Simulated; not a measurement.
# Scatterers in a linear Ag chain

Which defect blocks the current most, and in which spin?

Calculated with an electronic-structure code; DFT LDA, plane waves, PAW; relaxation of a chain's period, in the first sound run; inputs show where later runs differ.

**1. Starting point**

The cell holds 1 atom: 1 Ag. Cell: a = 7.500 Å, b = 7.500 Å, c = 2.697 Å, α = 90.0°, β = 90.0°, γ = 90.0°. Vacuum lies along a and b. The structure's axis is c.

**2. Relaxing the period**

Band widths follow the bond lengths, so the chain is relaxed first. The atoms and the third cell vector are free; the box across stays fixed as vacuum. Moments are seeded so that a magnetic state can form if it lies lower. A Fermi-Dirac smearing is set since the result may be a metal. The pressure printed is a third of the stress's trace over the whole box, vacuum included; only the stress along the axis is relaxed.

Contents of input.yaml:

```yaml
crystal:
  lattice:
    - [7.5, 0.0, 0.0]
    - [0.0, 7.5, 0.0]
    - [0.0, 0.0, 2.697]
  atoms:
    - { symbol: Ag, position: [0.5, 0.5, 0.0], spin: 0.5 }
magnetization:
  spin_polarized: true
kpoints:
  mp_grid: { grid: [1, 1, 30] }
scf:
  occupations: { method: fermi_dirac, width: 0.05 }
hamiltonian:
  xc: lda
relax:
  cell: { fix: [a, b, alpha, beta, gamma] }
  max_steps: 60
```

Started as:

```sh
> dft run input.yaml --threads 4 --pin off --max-ram 8192MiB --backend cpu --events-out ev --progress --plain --runs-dir out
```

Numbers of over 12 decimals in the logs are rounded to 6 here.

What it wrote:

```text
Engine: dft, aarch64-unknown-linux-gnu
Pseudopotentials: kind: paw
Pseudopotential: Ag, paw, valence charge 19, recommended cutoff 420 eV (normal), Ag.paw
Functional definition: SPW92
  exchange = slater_x
  correlation = pw_c
Crystal: 1 atoms, lattice volume = 151.706 Å³
Basis set: ecut = 420 eV, 3017 PW (Γ)
Bands: 14, of which v1, the nominal top of the filled ones, is band 10 counted from 1 (9 counted from 0)
Symmetry: 16 space group operations
Space group: P4/mmm (ITA 123), of the structure as read, at distance tolerance 5.3e-5 Å
Magnetic group: BNS 123.339 (UNI 999), of the structure as read, at distance tolerance 5.3e-5 Å
k-points: 16 of 30
Non-local potential: Ag, projectors of the file, l = 0: 3, l = 1: 2, l = 2: 2, l = 3: 1
PAW form: soft (Blöchl's): semilocal exchange-correlation on the pseudo side does not see the compensation charge
PAW frozen core: Ag, regenerated for the run's functional, and the local potential with it (the file was generated under x = pbe(κ = 0.804, μ = 0.219515), c = pbe(β = 0.066725))
PAW one-centre angular grid: Ag, 590 points (default); XC on 64 Gauss nodes
Initial density: superposition of atomic densities (neutral atoms: chi_scale 0, normalization atom)
Starting moments: Σ|m| = 0.5 μB on 1 of 1 site
Initial wavefunctions: pseudopotential atomic-orbital guess
Functional: x = slater, c = lda
iter 1 solved again at ethr=7.70e-4 eV; its pass at ethr=3.10e-3 eV (dr2=1.46e-1 eV) is discarded
SCF iter   1: F=—  HF=-7456.080199 eV  |F-HF|=—  |Δ(HF+E_count)|=         —  Δρ=1.58e-2 (↑1.58e-2 ↓7.75e-3)  dr2=1.50e-1  dr2_m=1.80e-1  M=0.013 μB ∫|m|=0.036 μB  β_m=0.30  ethr=7.70e-4  ⟨swp⟩=1.0  Hψ=2907  notcnv=0
preconditioner: auto → Resta (q_TF=auto, 1.930 Å⁻¹)  ε∞=2.6  [insulator: Δε(μ)=0.206 eV  Ē_g=7.850 eV  σ=0.050 eV  W_gap=0.77  n_scr=20 (ndim 8)  ℏωp=10.0 eV  f_vac=0.721  D(μ)=0.31/eV (n_scr^D=0)  ε∞_Penn≈2.6  vacuum switching on, ρ_ref=4.5e-3 e/Å³]
spin=Collinear: Resta preconditioning applied to the charge; magnetization (m = ρ↑ − ρ↓) channel mixes plain (no charge-response kernel on spin).
SCF iter   2: F=—  HF=-7456.062844 eV  |F-HF|=—  |Δ(HF+E_count)|=   1.74e-2  Δρ=9.45e-3 (↑9.45e-3 ↓7.38e-3)  dr2=2.19e-2  dr2_m=9.35e-2  M=0.008 μB ∫|m|=0.026 μB  β_m=0.30  ethr=7.70e-4  ⟨swp⟩=2.3  Hψ=703  notcnv=0
SCF iter   3: F=—  HF=-7456.067465 eV  |F-HF|=—  |Δ(HF+E_count)|=   4.62e-3  Δρ=6.15e-3 (↑5.84e-3 ↓6.15e-3)  dr2=3.84e-3  dr2_m=4.83e-2  M=0.005 μB ∫|m|=0.019 μB  β_m=0.30  ethr=1.15e-4  ⟨swp⟩=2.2  Hψ=768  notcnv=0
SCF iter   4: F=—  HF=-7456.071370 eV  |F-HF|=—  |Δ(HF+E_count)|=   3.90e-3  Δρ=4.24e-3 (↑4.23e-3 ↓4.24e-3)  dr2=1.44e-4  dr2_m=2.49e-2  M=0.003 μB ∫|m|=0.015 μB  β_m=0.30  ethr=2.02e-5  ⟨swp⟩=2.0  Hψ=751  notcnv=0
SCF iter   5: F=—  HF=-7456.073828 eV  |F-HF|=—  |Δ(HF+E_count)|=   2.46e-3  Δρ=3.06e-3 (↑3.06e-3 ↓3.03e-3)  dr2=7.40e-5  dr2_m=1.29e-2  M=0.002 μB ∫|m|=0.011 μB  β_m=0.30  ethr=7.56e-7  ⟨swp⟩=2.0  Hψ=594  notcnv=0
SCF iter   6: F=—  HF=-7456.075083 eV  |F-HF|=—  |Δ(HF+E_count)|=   1.26e-3  Δρ=2.19e-3 (↑2.19e-3 ↓2.19e-3)  dr2=1.50e-6  dr2_m=6.67e-3  M=0.001 μB ∫|m|=0.008 μB  β_m=0.30  ethr=3.90e-7  ⟨swp⟩=2.3  Hψ=671  notcnv=0
SCF iter   7: F=—  HF=-7456.075728 eV  |F-HF|=—  |Δ(HF+E_count)|=   6.45e-4  Δρ=1.58e-3 (↑1.58e-3 ↓1.58e-3)  dr2=6.69e-7  dr2_m=3.46e-3  M=0.001 μB ∫|m|=0.006 μB  β_m=0.30  ethr=7.89e-9  ⟨swp⟩=3.2  Hψ=922  notcnv=0
Mixer restart at iter 7: flushing history
spin-set hold released at iteration 7 (site moments contracting): the magnetisation degrees of freedom join the quasi-Newton model from the next iteration; the mixer history was flushed
SCF iter   8: F=—  HF=-7456.076059 eV  |F-HF|=—  |Δ(HF+E_count)|=   3.31e-4  Δρ=1.14e-3 (↑1.14e-3 ↓1.13e-3)  dr2=3.77e-7  dr2_m=1.79e-3  M=0.001 μB ∫|m|=0.005 μB  β_m=0.65  ethr=3.52e-9  ⟨swp⟩=3.4  Hψ=948  notcnv=0
SCF iter   9: F=—  HF=-7456.076410 eV  |F-HF|=—  |Δ(HF+E_count)|=   3.51e-4  Δρ=1.37e-5 (↑1.26e-5 ↓1.37e-5)  dr2=1.86e-8  dr2_m=2.37e-7  M=-0.000 μB ∫|m|=0.000 μB  β_m=0.82  ethr=5.26e-10  ⟨swp⟩=3.0  Hψ=1908  notcnv=0
SCF iter  10: F=—  HF=-7456.076410 eV  |F-HF|=—  |Δ(HF+E_count)|=   3.97e-7  Δρ=5.36e-6 (↑5.36e-6 ↓3.10e-6)  dr2=1.05e-8  dr2_m=2.36e-8  M=-0.000 μB ∫|m|=0.000 μB  β_m=0.91  ethr=9.78e-11  ⟨swp⟩=3.6  Hψ=1267  notcnv=0
SCF iter  11: F=—  HF=-7456.076410 eV  |F-HF|=—  |Δ(HF+E_count)|=   4.53e-8  Δρ=2.89e-6 (↑2.17e-6 ↓2.89e-6)  dr2=3.20e-8  dr2_m=2.76e-10  M=-0.000 μB ∫|m|=0.000 μB  β_m=0.69  ethr=5.54e-11  ⟨swp⟩=3.5  Hψ=1256  notcnv=0
SCF iter  12: F=—  HF=-7456.076410 eV  |F-HF|=—  |Δ(HF+E_count)|=   9.65e-9  Δρ=1.55e-7 (↑1.55e-7 ↓1.01e-7)  dr2=3.81e-11  dr2_m=1.93e-11  M=-0.000 μB ∫|m|=0.000 μB  β_m=0.84  ethr=5.54e-11  ⟨swp⟩=3.4  Hψ=1209  notcnv=0
SCF iter  13: F=-7456.076410 eV  HF=-7456.076410 eV  |F-HF|=2.73e-12  |Δ(HF+E_count)|=  6.00e-11  Δρ=1.36e-8 (↑1.01e-8 ↓1.36e-8)  dr2=1.07e-12  dr2_m=8.67e-14  M=0.000 μB ∫|m|=0.000 μB  ethr=1.00e-12  ⟨swp⟩=2.0  Hψ=806  notcnv=0
WARN: the starting moments were not kept: the SCF closed with an absolute magnetisation of 8.9e-8 μB, where they sum to 0.5 μB in size (1 site). That is at most 0.1 of that sum. Measured as dr2_m measures the in/out step, that magnetisation stands 3.0e-15 eV from none, at or under the dr2_threshold of 1.0e-7 eV: it is no larger than a step whose dr2_m would equal this threshold. The system may hold no moment; this SC [...]
SCF 1 converged in 13 iterations: F = -7456.076410 eV  dr2 = 1.07e-12
  greatest PAW one-centre occupation: 1.002 electrons in one spin orbital (limit 2), on the Ag atom at site 0 (counted from 0), in its partial waves of l = 0
relax step   1: F+E_penalty+E_count = -7456.07641025 eV  Δ(F+E_penalty+E_count) = +0.000e0 eV  max|allowed force component| = 0.000e0 eV/Å  Δτ_max = 0.0000 Å  P = -0.700 GPa  Ω = 151.706 Å³  fix = [a, b, alpha, beta, gamma]  reactions: a -0.129, b -0.129 GPa  (13 SCF iters, dr2 threshold 1.00e-7 eV, accepted)
Crystal: 1 atoms, lattice volume = 146.841 Å³
Basis set: ecut = 420 eV, 2897 PW (Γ)
Initial density: handed on by an earlier stage of this run
Starting moments: Σ|m| = 0.5 μB on 1 of 1 site; this step starts from the density that it was given
Initial wavefunctions: those handed on with the density
iter 1 solved again at ethr=4.17e-6 eV; its pass at ethr=3.10e-3 eV (dr2=7.92e-4 eV) is discarded
SCF iter   1: F=—  HF=-7456.120399 eV  |F-HF|=—  |Δ(HF+E_count)|=         —  Δρ=6.81e-4 (↑6.81e-4 ↓2.96e-4)  dr2=8.58e-4  dr2_m=1.57e-4  M=0.000 μB ∫|m|=0.001 μB  β_m=0.30  ethr=4.17e-6  ⟨swp⟩=2.0  Hψ=3060  notcnv=0
[...]
SCF iter   3: F=—  HF=-7456.129041 eV  |F-HF|=—  |Δ(HF+E_count)|=   1.19e-5  Δρ=1.85e-4 (↑1.85e-4 ↓1.25e-4)  dr2=2.47e-5  dr2_m=2.03e-5  M=0.000 μB ∫|m|=0.001 μB  β_m=0.60  ethr=8.97e-7  ⟨swp⟩=2.2  Hψ=583  notcnv=0
SCF iter   4: F=—  HF=-7456.129047 eV  |F-HF|=—  |Δ(HF+E_count)|=   6.30e-6  Δρ=1.12e-5 (↑1.12e-5 ↓8.36e-6)  dr2=9.59e-7  dr2_m=4.61e-8  M=0.000 μB ∫|m|=0.000 μB  β_m=0.80  ethr=1.30e-7  ⟨swp⟩=2.2  Hψ=725  notcnv=0
iter 5 did not close the SCF: its close was put off for a magnetic moment that had not settled (scf_convergence_deferred on its scf_iter line)
SCF iter   5: F=-7456.129047 eV  HF=-7456.129047 eV  |F-HF|=8.78e-9  |Δ(HF+E_count)|=   1.91e-7  Δρ=3.13e-6 (↑2.34e-6 ↓3.13e-6)  dr2=4.13e-8  dr2_m=8.20e-10  M=-0.000 μB ∫|m|=0.000 μB  β_m=0.90  ethr=5.26e-10  ⟨swp⟩=4.0  Hψ=1362  notcnv=0
iter 6 did not close the SCF: its close was put off for a magnetic moment that had not settled (scf_convergence_deferred on its scf_iter line)
SCF iter   6: F=-7456.129047 eV  HF=-7456.129047 eV  |F-HF|=2.45e-10  |Δ(HF+E_count)|=   1.73e-8  Δρ=3.38e-7 (↑3.38e-7 ↓2.02e-7)  dr2=1.87e-10  dr2_m=4.46e-11  M=-0.000 μB ∫|m|=0.000 μB  β_m=0.95  ethr=2.17e-10  ⟨swp⟩=1.7  Hψ=1336  notcnv=0
SCF iter   7: F=-7456.129047 eV  HF=-7456.129047 eV  |F-HF|=1.82e-12  |Δ(HF+E_count)|=  2.82e-10  Δρ=3.48e-8 (↑2.51e-8 ↓3.48e-8)  dr2=1.35e-12  dr2_m=6.72e-13  M=-0.000 μB ∫|m|=0.000 μB  ethr=1.00e-12  ⟨swp⟩=1.0  Hψ=1170  notcnv=0
the starting moments were not kept: the SCF closed with an absolute magnetisation of 1.8e-7 μB, where they sum to 0.5 μB in size (1 site). That is at most 0.1 of that sum. Measured as dr2_m measures the in/out step, that magnetisation stands 1.3e-14 eV from none, at or under the dr2_threshold of 1.0e-7 eV: it is no larger than a step whose dr2_m would equal this threshold.
SCF 3 converged in 7 iterations: F = -7456.129047 eV  dr2 = 1.35e-12
relax step   3: F+E_penalty+E_count = -7456.12904711 eV  Δ(F+E_penalty+E_count) = -8.790e-3 eV  max|allowed force component| = 0.000e0 eV/Å  Δτ_max = 0.0000 Å  P = +0.107 GPa  Ω = 141.415 Å³  energy of the carried Pulay correction = +1.936e-4 eV  fix = [a, b, alpha, beta, gamma]  reactions: a -0.130, b -0.130 GPa  (7 SCF iters, dr2 threshold 1.00e-7 eV, accepted)
[...]
relax step   4: F+E_penalty+E_count = -7456.13209602 eV  Δ(F+E_penalty+E_count) = -3.049e-3 eV  max|allowed force component| = 0.000e0 eV/Å  Δτ_max = 0.0000 Å  P = -0.081 GPa  Ω = 143.102 Å³  energy of the carried Pulay correction = +1.611e-4 eV  fix = [a, b, alpha, beta, gamma]  reactions: a -0.130, b -0.130 GPa  (6 SCF iters, dr2 threshold 1.00e-7 eV, accepted)
Initial wavefunctions: pseudopotential atomic-orbital guess (no wavefunctions were taken with the density)
iter 1 solved again at ethr=2.75e-7 eV; its pass at ethr=3.10e-3 eV (dr2=5.22e-5 eV) is discarded
SCF iter   1: F=—  HF=-7456.131871 eV  |F-HF|=—  |Δ(HF+E_count)|=         —  Δρ=2.46e-5 (↑2.46e-5 ↓2.46e-5)  dr2=4.68e-7  dr2_m=5.16e-12  M=0.000 μB ∫|m|=0.000 μB  β_m=0.30  ethr=2.75e-7  ⟨swp⟩=3.0  Hψ=3546  notcnv=0
preconditioner: auto → Resta (q_TF=auto, 1.949 Å⁻¹)  ε∞=2.5  [insulator: Δε(μ)=0.358 eV  Ē_g=8.525 eV  σ=0.050 eV  W_gap=0.95  n_scr=20 (ndim 8)  ℏωp=10.3 eV  f_vac=0.732  D(μ)=0.14/eV (n_scr^D=0)  ε∞_Penn≈2.5  vacuum switching on, ρ_ref=5.3e-3 e/Å³]
spin=Collinear: Resta preconditioning applied to the charge; magnetization (m = ρ↑ − ρ↓) channel mixes plain (no charge-response kernel on spin).
SCF iter   2: F=—  HF=-7456.131881 eV  |F-HF|=—  |Δ(HF+E_count)|=   9.63e-6  Δρ=1.66e-5 (↑1.66e-5 ↓1.66e-5)  dr2=1.94e-7  dr2_m=2.83e-12  M=0.000 μB ∫|m|=0.000 μB  β_m=0.52  ethr=2.46e-9  ⟨swp⟩=2.6  Hψ=722  notcnv=0
SCF iter   3: F=—  HF=-7456.131881 eV  |F-HF|=—  |Δ(HF+E_count)|=   6.75e-8  Δρ=4.19e-6 (↑4.19e-6 ↓4.18e-6)  dr2=1.17e-8  dr2_m=2.87e-13  M=0.000 μB ∫|m|=0.000 μB  β_m=0.54  ethr=1.02e-9  ⟨swp⟩=2.0  Hψ=714  notcnv=0
SCF iter   4: F=—  HF=-7456.131881 eV  |F-HF|=—  |Δ(HF+E_count)|=   5.59e-9  Δρ=3.85e-7 (↑3.84e-7 ↓3.85e-7)  dr2=1.63e-10  dr2_m=1.77e-14  M=0.000 μB ∫|m|=0.000 μB  β_m=0.74  ethr=6.18e-11  ⟨swp⟩=2.0  Hψ=736  notcnv=0
SCF iter   5: F=-7456.131881 eV  HF=-7456.131881 eV  |F-HF|=1.82e-12  |Δ(HF+E_count)|=  6.91e-11  Δρ=2.04e-8 (↑2.02e-8 ↓2.04e-8)  dr2=6.85e-13  dr2_m=3.93e-16  M=0.000 μB ∫|m|=0.000 μB  ethr=1.00e-12  ⟨swp⟩=3.6  Hψ=1886  notcnv=0
the starting moments were not kept: the SCF closed with an absolute magnetisation of 5.7e-9 μB, where they sum to 0.5 μB in size (1 site). That is at most 0.1 of that sum. Measured as dr2_m measures the in/out step, that magnetisation stands 1.1e-17 eV from none, at or under the dr2_threshold of 1.0e-11 eV: it is no larger than a step whose dr2_m would equal this threshold.
SCF 5 converged in 5 iterations: F = -7456.131881 eV  dr2 = 6.85e-13
relax step   5: F+E_penalty+E_count = -7456.13188061 eV  Δ(F+E_penalty+E_count) = +2.154e-4 eV  max|allowed force component| = 0.000e0 eV/Å  Δτ_max = 0.0000 Å  P = -0.080 GPa  Ω = 143.102 Å³  fix = [a, b, alpha, beta, gamma]  reactions: a -0.130, b -0.130 GPa  stress off target by 1.86e-2 GPa on what of the cell is left free  SCF on the basis re-selected at this cell (its energy is not comparable with the rows above)  (5 SCF iters)
basis re-selected at this cell: Δ(F+E_penalty+E_count) = +2.154e-4 eV, ΔP = +0.001 GPa vs the last step (what re-selecting the basis moved, of the pressure what is left beyond the Pulay correction that the steps carried, after the strain that the cell walked since its last selection, with what the two solves' SCF thresholds leave and, on support functions, any second-order correction that the steps lacked; it is no measure of the basis error at this ecutwfc). The dense FFT grid was sized anew with the basis: this SCF ran on 54×54×18 points, the steps before it on 54×54×20, so part of this shift can come from that change (see relax.cell in the input reference). [rest of the remark cut]
SCF converged after 5 iterations
Magnetization: 0.0000 μB (9.5000 up, 9.5000 down)
Absolute magnetization: 0.0000 μB (∫|ρ↑−ρ↓|, with the PAW one-centre terms)
Spin contamination: 0.0000 ħ² per cell (⟨S²⟩ above its minimum at these occupations)
Per-site moments (μB) at R_I (Å): [(-1.2401629359938785e-9, 1.049414)]
Free energy (F): -7456.131881 eV
Harris-Foulkes:  -7456.131881 eV  (|F-HF|=1.82e-12)
Internal energy: -7456.130209 eV  (E = F + TS)
E sigma→0 (E₀):  -7456.131045 eV
Entropy (-TS):   -0.001671 eV (-1.671 meV/atom)
Fermi energy:    -2.930117 eV
--- Per-component energies (eV) ---
  E_band       = -587.114920
  E_kinetic    = 528.867679
  E_local      = -6273.860218  (includes V_loc(G=0)·N_el)
  E_nonlocal   = 88.576508
  E_hartree    = 2859.163374
  E_xc         = -181.036814
  E_vxc        = -231.151123  (∫ρ·V_xc dr)
  E_paw        = -3772.982172  (= ΣΔE_a)
  E_vpaw       = -417.874811  (= ΣTr[D̂ρ^β])
  E_aug_tail   = 0.000256  (compensation charges beyond the density's cutoff)
  E_ewald      = -705.583631
  E_core_change = 0.724807  (= ΣΔE_core)
  E_smearing   = -0.001671  (= −TS)
  E_closure    = -0.000000  (closes the sum)
  Σ components = -7456.131881   (vs F -7456.131881, Δ=0.00e0)
--- Forces (eV/Å), atoms counted from 1 ---
  atom   1  Ag     0.00000000     0.00000000     0.00000000
  max |Σ_I F_I| component: 2.52e-29 eV/Å
--- Stress (GPa, compression-positive) ---
       -0.129553       0.000000       0.000000
        0.000000      -0.129553      -0.000000
        0.000000      -0.000000       0.018643
  P = ⅓ Tr σ = -0.0802 GPa (-0.802 kbar)
--- Relaxed structure (4 steps of the walk, 4 accepted, 1 SCFs on fresh bases) ---
  F+E_penalty+E_count = -7456.13188061 eV   max|allowed force component| = 0.000e0 eV/Å   (the final SCF, on the basis selected at the relaxed cell)
  cell:  # Å, volume = 143.1020 Å³
    - [7.5, 0, 0]
    - [0, 7.5, 0]
    - [0, 0, 2.544035]
  atoms:
    - { symbol: Ag, position: [0.5, 0.5, 0.0] }
```

Run time: 5.6 s. Hardware: 4 threads of Arm Neoverse V1, shared host; peak memory 0.37 GiB.

Relaxation path:

```csv
step,energy less that of the first step (eV),largest force component (eV/Å),pressure (GPa),volume (Å³)
1,0.0000,0.0000,-0.70,151.71
2,-0.0438,0.0000,-0.41,146.84
3,-0.0526,0.0000,0.11,141.41
4,-0.0557,0.0000,-0.08,143.10
5*,-0.0555,0.0000,-0.08,143.10
```

Relaxation steps marked * repeat the geometry before them on a plane-wave basis chosen anew for their cell, so energy and pressure can jump there.

```
cell as run  before  after  change
      c (Å)   2.697  2.544  -5.7 %
```

Final coordinates:

```xyz
1
Lattice="7.5000 0.0000 0.0000 0.0000 7.5000 0.0000 0.0000 0.0000 2.5440" Properties=species:S:1:pos:R:3
Ag    3.7500    3.7500    0.0000
```

This step gave:

```
energy at zero smearing    : -7456.1310 eV
cell length along the wire : 2.544 Å
```

The cell's length comes to 2.544 Å with no moment.

(Part 1 of 5 ends here.)

[Logs are printed without paths, hosts, clocks, repeated set-up lines and the standing remarks that a program may print on its own settings, such as how far it seeks lower states.]

[Hosts, paths, dates, database ids (printed as entryN), source tags and the programs' standing remarks are cut or masked in the printed files.]
